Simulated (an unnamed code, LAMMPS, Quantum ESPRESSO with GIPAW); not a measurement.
# Si3Al4Sr2K4O16: from melt to NMR spectrum, part 3 of 3

LAMMPS, the unnamed code and Quantum ESPRESSO with GIPAW; PBE.

So far. Step 3 (Electric field gradients): The largest coupling is 75.3 MHz, on Sr8 (Sr[5]).

## (6) NMR parameters atom by atom

To read the numbers as a spectroscopist would, each atom is sorted by its first and second neighbours.

To turn shieldings into shifts, lines fitted to measured solids are used. 29Si: δ = (307.4 − σ) / 1.249, zero at TMS, fitted to 10 measured sites in Al2Si2O5(OH)4, Al2SiO5, BaSiO3, Li2Si2O5, LiAlSi2O6, Mg3Si4O10(OH)2, SiO2, SrLi2SiO4 and Zn4Si2O7(OH)2·H2O, with a scatter of 1.5 ppm (standard error over the points kept); 27Al: δ = (560.1 − σ) / 0.902, zero at aqueous Al3+, fitted to 7 measured sites in Al2O3, Al2PO4(OH)3, Al2SiO5, AlOOH, AlPO4 and Na2Al2B2O7, with a scatter of 4.1 ppm (standard error over the points kept). Those crystals were relaxed in atoms and cell by the unnamed code on the PAW set used for this model (soft_2). The σ that goes into the lines is σ_iso plus the shape term of a spherical sample, 7.8 ppm here. The silicon line rests on four-coordinate oxides alone. Of the shifts, all of 27Al (fitted from 12.6 to 70.3 ppm) lie beyond the fitted range, where the error can exceed the scatter.

The shieldings hold no macroscopic shape term. Neighbours count within bond cut-offs, each next neighbour once, also across a shared edge; Qn counts bridges to any network cation, and angles are those at anions between two network cations; modifiers count anions within a fixed reach (Li 2.6, Na and Ca 3.0, Sr 3.2, Ba 3.4, K 3.45 Å to O), and bonds to H stay out of an anion's mean; (×n) marks like atoms. Qn is a tetrahedron with n bridging anions; a number in brackets is a coordination number. C_Q is for 27Al, 17O, 39K and 87Sr.

```csv
atom,surroundings,further,mean bond (Å),bridge angle (°),σ_iso (ppm),span (ppm),δ_iso (ppm),C_Q (MHz),η_Q
Si1,Q4,"next 2 Al, 2 Si",1.649,130,404.4,43.8,-83.9,-,-
Si2,Q3,"next 2 Al, 1 Si",1.654,136,403.5,80.2,-83.2,-,-
Si3,Q3,"next 2 Al, 1 Si",1.649,139,404.9,136.7,-84.3,-,-
Al4,Al[4],"next 1 Al, 2 Si",1.801,124,484.7,51.1,75.0,-6.65,0.72
Al5,Al[4],"next 2 Al, 2 Si",1.766,133,484.3,54.3,75.4,7.10,0.64
Al6,Al[4],next 3 Al,1.794,124,470.1,89.0,91.1,-11.04,0.82
Al7,Al[4],"next 2 Al, 2 Si",1.781,128,479.9,36.9,80.3,5.90,0.31
Sr8,Sr[5],-,2.574,-,2886,336,-,75.3,0.91
Sr9,Sr[7],-,2.798,-,2970,159,-,69.2,0.48
K10,K[7],-,2.901,-,1128.7,129.6,-,-8.45,0.48
K11,K[6],-,2.859,-,1142.8,109.7,-,-5.57,0.88
K12,K[7],-,2.874,-,1145.1,103.9,-,-7.21,0.80
K13,K[7],-,3.028,-,1183.0,30.2,-,3.48,0.98
O14,bridging Al-O-Si,near 3 K,1.727,128,193.6,-,-,-4.15,0.29
O15,bridging Si-O-Si,"near 2 K, 1 Sr",1.696,134,161.9,-,-,-4.83,0.43
O16,bridging Al-O-Al,"near 2 K, 1 Sr",1.782,118,185.9,-,-,-2.24,0.93
O17,bridging Al-O-Si,"near 2 K, 1 Sr",1.735,122,192.5,-,-,-4.01,0.66
O18,non-bridging Si-O,"near 2 K, 1 Sr",1.616,-,107.5,-,-,-2.90,0.08
O19,non-bridging Al-O,"near 1 K, 2 Sr",1.774,-,31.5,-,-,-2.01,0.14
O20,non-bridging Al-O,"near 2 K, 1 Sr",1.722,-,52.9,-,-,-1.50,0.21
O21,bridging Al-O-Al,near 2 K,1.753,123,194.9,-,-,-2.06,0.42
O22,bridging Al-O-Al,"near 1 K, 2 Sr",1.819,127,170.8,-,-,-2.37,0.28
O23,bridging Al-O-Si,"near 1 K, 1 Sr",1.725,125,186.5,-,-,-3.51,0.45
O24,bridging Si-O-Si,-,1.669,139,192.0,-,-,-5.62,0.33
O25,bridging Al-O-Al,"near 1 K, 1 Sr",1.766,127,161.3,-,-,-1.75,0.85
O26,bridging Al-O-Si,"near 1 K, 1 Sr",1.743,127,181.2,-,-,-3.68,0.44
O27,non-bridging Si-O,near 3 K,1.578,-,138.5,-,-,-2.60,0.36
O28,bridging Al-O-Si,near 2 K,1.703,157,188.1,-,-,-4.61,0.30
O29,bridging Al-O-Si,near 2 K,1.723,139,185.4,-,-,-4.28,0.20
```

Gathered by surroundings (P_Q = |C_Q| (1 + η²/3)^½):

| nucleus | surroundings | atoms | scale | mean (ppm) | range (ppm) | mean P_Q (MHz) |
| --- | --- | --- | --- | --- | --- | --- |
| 29Si | Q3 | 2 | δ_iso | -83.7 | -84.3 to -83.2 | - |
| 29Si | Q4 | 1 | δ_iso | -83.9 | - | - |
| 27Al | Al[4] | 4 | δ_iso | 80.5 | 75.0 to 91.1 | 8.24 |
| 17O | non-bridging Al-O | 2 | σ_iso | 42.2 | 31.5 to 52.9 | 1.76 |
| 17O | non-bridging Si-O | 2 | σ_iso | 123.0 | 107.5 to 138.5 | 2.78 |
| 17O | bridging Si-O-Si | 2 | σ_iso | 176.9 | 161.9 to 192.0 | 5.35 |
| 17O | bridging Al-O-Al | 4 | σ_iso | 178.2 | 161.3 to 194.9 | 2.25 |
| 17O | bridging Al-O-Si | 6 | σ_iso | 187.9 | 181.2 to 193.6 | 4.15 |
| 39K | K[6] | 1 | σ_iso | 1142.8 | - | 6.25 |
| 39K | K[7] | 3 | σ_iso | 1152.3 | 1128.7 to 1183.0 | 6.90 |
| 87Sr | Sr[5] | 1 | σ_iso | 2886 | - | 84.98 |
| 87Sr | Sr[7] | 1 | σ_iso | 2970 | - | 71.81 |

Simulated spectrum: 29Si MAS at 30 kHz, 20 T (169.3 MHz), lines broadened by 2 ppm; rigid lattice, with dipolar and J couplings left out.

```json
{"δ (ppm)": "-75.1", "intensity": "0.00"}
{"δ (ppm)": "-75.6", "intensity": "0.00"}
{"δ (ppm)": "-76.1", "intensity": "0.00"}
{"δ (ppm)": "-76.6", "intensity": "0.01"}
{"δ (ppm)": "-77.1", "intensity": "0.01"}
{"δ (ppm)": "-77.6", "intensity": "0.01"}
{"δ (ppm)": "-78.1", "intensity": "0.01"}
{"δ (ppm)": "-78.6", "intensity": "0.01"}
{"δ (ppm)": "-79.1", "intensity": "0.01"}
{"δ (ppm)": "-79.6", "intensity": "0.01"}
{"δ (ppm)": "-80.1", "intensity": "0.02"}
{"δ (ppm)": "-80.6", "intensity": "0.03"}
{"δ (ppm)": "-81.1", "intensity": "0.05"}
{"δ (ppm)": "-81.5", "intensity": "0.10"}
{"δ (ppm)": "-82.0", "intensity": "0.22"}
{"δ (ppm)": "-82.5", "intensity": "0.44"}
{"δ (ppm)": "-83.0", "intensity": "0.72"}
{"δ (ppm)": "-83.5", "intensity": "0.95"}
{"δ (ppm)": "-83.8", "intensity": "1.00"}
{"δ (ppm)": "-84.0", "intensity": "0.99"}
{"δ (ppm)": "-84.5", "intensity": "0.81"}
{"δ (ppm)": "-85.0", "intensity": "0.50"}
{"δ (ppm)": "-85.5", "intensity": "0.25"}
{"δ (ppm)": "-86.0", "intensity": "0.11"}
{"δ (ppm)": "-86.5", "intensity": "0.05"}
{"δ (ppm)": "-87.0", "intensity": "0.03"}
{"δ (ppm)": "-87.5", "intensity": "0.02"}
{"δ (ppm)": "-88.0", "intensity": "0.01"}
{"δ (ppm)": "-88.4", "intensity": "0.01"}
{"δ (ppm)": "-88.9", "intensity": "0.01"}
{"δ (ppm)": "-89.4", "intensity": "0.01"}
{"δ (ppm)": "-89.9", "intensity": "0.01"}
{"δ (ppm)": "-90.4", "intensity": "0.01"}
{"δ (ppm)": "-90.9", "intensity": "0.01"}
{"δ (ppm)": "-91.4", "intensity": "0.00"}
{"δ (ppm)": "-91.9", "intensity": "0.00"}
{"δ (ppm)": "-92.3", "intensity": "0.00"}
```

Well-separated maxima, weaker and overlapping ones left out (ppm: height): -83.8: 1.00.

Simulated spectrum: 27Al fast MAS, 18.8 T (208.7 MHz), central transition to second order, lines broadened by 4 ppm; rigid lattice, with dipolar and J couplings and satellite transitions left out.

δ (ppm), intensity and a bar:
```
    108.8       0.00 
    106.4       0.00 
    104.1       0.00 
    101.7       0.00 
     99.4       0.00 
     97.0       0.00 
     94.7       0.01 
     92.3       0.02 #
     90.0       0.05 ##
     87.6       0.07 ##
     85.3       0.09 ###
     82.9       0.11 ###
     80.6       0.23 #######
     78.2       0.51 ###############
     75.9       0.72 ######################
     73.5       0.90 ###########################
     71.2       0.92 ############################
     68.8       0.99 ##############################
     68.2       1.00 ##############################
     66.4       0.91 ###########################
     64.1       0.58 #################
     61.7       0.35 ##########
     59.4       0.21 ######
     57.0       0.11 ###
     54.7       0.07 ##
     52.3       0.05 ##
     50.0       0.04 #
     47.6       0.03 #
     45.3       0.02 
     42.9       0.01 
     40.6       0.00 
     38.2       0.00 
     35.9       0.00 
     33.5       0.00 
     31.2       0.00 
     28.8       0.00 
     26.7       0.00
```

Well-separated maxima, weaker and overlapping ones left out (ppm: height): 68.2: 1.00.

## (7) Results

```
non-bridging anions per network cation : 0.57
29Si in Q3                             : 2 atoms, mean δ_iso -83.7 ppm
29Si in Q4                             : 1 atom, mean δ_iso -83.9 ppm
27Al, Al with 4 neighbours             : 4 atoms, mean δ_iso 80.5 ppm, mean P_Q 8.24 MHz
17O, non-bridging Al-O                 : 2 atoms, mean σ_iso 42.2 ppm, mean P_Q 1.76 MHz
17O, non-bridging Si-O                 : 2 atoms, mean σ_iso 123.0 ppm, mean P_Q 2.78 MHz
17O, bridging Si-O-Si                  : 2 atoms, mean σ_iso 176.9 ppm, mean P_Q 5.35 MHz
17O, bridging Al-O-Al                  : 4 atoms, mean σ_iso 178.2 ppm, mean P_Q 2.25 MHz
17O, bridging Al-O-Si                  : 6 atoms, mean σ_iso 187.9 ppm, mean P_Q 4.15 MHz
39K, K with 6 neighbours               : 1 atom, mean σ_iso 1142.8 ppm, mean P_Q 6.25 MHz
39K, K with 7 neighbours               : 3 atoms, mean σ_iso 1152.3 ppm, mean P_Q 6.90 MHz
87Sr, Sr with 5 neighbours             : 1 atom, mean σ_iso 2886 ppm, mean P_Q 84.98 MHz
87Sr, Sr with 7 neighbours             : 1 atom, mean σ_iso 2970 ppm, mean P_Q 71.81 MHz
```

In words: The 29 atoms fall into 12 classes of surroundings; 29Si covers δ_iso -84.3 to -83.2 ppm over Q3 and Q4. The mean 29Si shift doesn't fall clearly at every step from Q3 to Q4 here (-0.2 ppm per bridge), as the usual order would have it; the classes hold few atoms. Non-bridging oxygens have smaller couplings than bridging ones (mean P_Q 2.3 against 3.7 MHz), as their bonds to the modifiers are more ionic. Al-O-Si bridges have a mean P_Q of 4.2 MHz and Si-O-Si bridges 5.3 MHz, the drop that parts them in ¹⁷O MQMAS. The cell grew by 12.0 % in volume. A cell this small, quenched at 20 K/ps, samples local units but gives no reliable shares of them. Strain and the lack of motion tend to raise the couplings of tetrahedral and modifier sites above measured ones. Non-bridging oxygen on aluminium is rare in real glasses unless modifiers are in large excess, and a fast quench makes more of it. In tests on four oxide crystals this set-up gave field gradients 4 to 9 % above those of a second PAW code at oxygen, and 6 % below at Al in corundum. Semilocal functionals place the empty d states of Sr too low, which deshields neighbouring O and F too much. The response used a single k-point, (¼, ¼, ¼). In tests on three oxide cells of about 25 atoms that left errors of 1 to 3.5 ppm on Si and Al, under 1 ppm on B, Li and H and 5 to 12 ppm on O (r.m.s., against a shifted 2×2×2 mesh); other nuclei were not tested. Spans missed by up to 10 ppm on Si and Al and by tens of ppm on O, so none are given for anions.

Measured cost of this study's runs, whether or not they are used above (K4Sr2Al4Si3O16, 29 atoms), on shared hosts:

| program | run | level | k-mesh | cutoff | hardware | wall time |
| --- | --- | --- | --- | --- | --- | --- |
| unnamed code | cell relaxation | PBE | 2×2×2 | 420 eV | 4 threads of Arm Neoverse V2 | 1.7 min |
| unnamed code | SCF and fields at the nuclei | PBE | 2×2×2 | 420 eV | 2 threads of Intel Xeon at 2.30GHz | 16 s |

Each time is that of one step. Some steps read the files of earlier runs, which need not all be listed here.

[Banner, clock, file and message-heading lines were taken out of the pw.x and gipaw.x logs.]

[Logs are printed without paths, hosts, clocks, repeated set-up lines and the standing remarks that a program may print on its own settings, such as how far it seeks lower states.]

[Hosts, paths, dates, database ids (printed as entryN), source tags and the programs' standing remarks are cut or masked in the printed files.]

[Where a shifted k mesh is named, it is that of the shielding runs; field gradients and relaxations by the unnamed code can have run on the unshifted mesh.]

[This study's Quantum ESPRESSO runs used a patched development version (8.0dev).]
